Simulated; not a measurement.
# Calculated records

```
! title: Simulated STM of Rh(100)-(3x1)-I, hollow site
! method: plane-wave DFT, LDA, built-in PAW; Tersoff-Hamann images (and 1 further level or step)
! program: unnamed code
! settings of one run: cutoff 420 eV, 8×22×1 k-mesh, Fermi-Dirac occupations, smearing width 0.05 eV, surface Rh(100)-(3x1)-I, hollow site, biases (-0.3, -1, -2, 0.3, 1, 2) V, heights (3, 5) Å
! cost: 4 runs, 15 min in all on 4 threads of Arm Neoverse N1, shared host (the runs of this entry)
! notes: The program’s warnings: published levels not confirmed and xc potential rough in thin density. The in-plane cell was held at the value typed in, not relaxed. Spin-orbit coupling is left out, which matters for the bands of elements this heavy.
! work function: 3.96 eV
! filled states, sample bias -0.3 V, setpoint the mean density at 3 Å: corrugation 1.2 Å, highest 1.3 Å off the nearest upper atom (I)
! filled states, sample bias -0.3 V, setpoint the mean density at 5 Å: corrugation 0.79 Å, highest 1.3 Å off the nearest upper atom (I)
! filled states, sample bias -1 V, setpoint the mean density at 3 Å: corrugation 1.3 Å, highest 1.3 Å off the nearest upper atom (I)
! filled states, sample bias -1 V, setpoint the mean density at 5 Å: corrugation 0.88 Å, highest 1.3 Å off the nearest upper atom (I)
! filled states, sample bias -2 V, setpoint the mean density at 3 Å: corrugation 1.3 Å, highest over I
! filled states, sample bias -2 V, setpoint the mean density at 5 Å: corrugation 0.99 Å, highest 1.3 Å off the nearest upper atom (I)
! empty states, sample bias +0.3 V, setpoint the mean density at 3 Å: corrugation 1.7 Å, highest 1.3 Å off the nearest upper atom (I)
! empty states, sample bias +0.3 V, setpoint the mean density at 5 Å: corrugation 1.2 Å, highest 1.3 Å off the nearest upper atom (I)
! empty states, sample bias +1 V, setpoint the mean density at 3 Å: corrugation 1.7 Å, highest over I
! empty states, sample bias +1 V, setpoint the mean density at 5 Å: corrugation 1.2 Å, highest over I
! empty states, sample bias +2 V, setpoint the mean density at 3 Å: corrugation 1.6 Å, highest over I
! empty states, sample bias +2 V, setpoint the mean density at 5 Å: corrugation 1.1 Å, highest over I
CELL_PARAMETERS angstrom
8.06102 0.00000 0.00000
0.00000 2.68701 0.00000
0.00000 0.00000 24.84521
ATOMIC_POSITIONS crystal
Rh 0.16667 0.50000 0.34212
Rh 0.50000 0.50000 0.34212
Rh 0.83333 0.50000 0.34212
Rh 0.00000 0.00000 0.41859
Rh 0.33333 0.00000 0.41859
Rh 0.66667 0.00000 0.41859
Rh 0.16667 0.50000 0.49293
Rh 0.49916 0.50000 0.49311
Rh 0.83417 0.50000 0.49311
Rh 0.99195 0.00000 0.56732
Rh 0.34138 0.00000 0.56732
Rh 0.66667 0.00000 0.56466
I 0.16667 0.50000 0.64347
```

[Logs are printed without paths, hosts, clocks, repeated set-up lines and the standing remarks that a program may print on its own settings, such as how far it seeks lower states.]

[Hosts, paths, dates, database ids (printed as entryN), source tags and the programs' standing remarks are cut or masked in the printed files.]
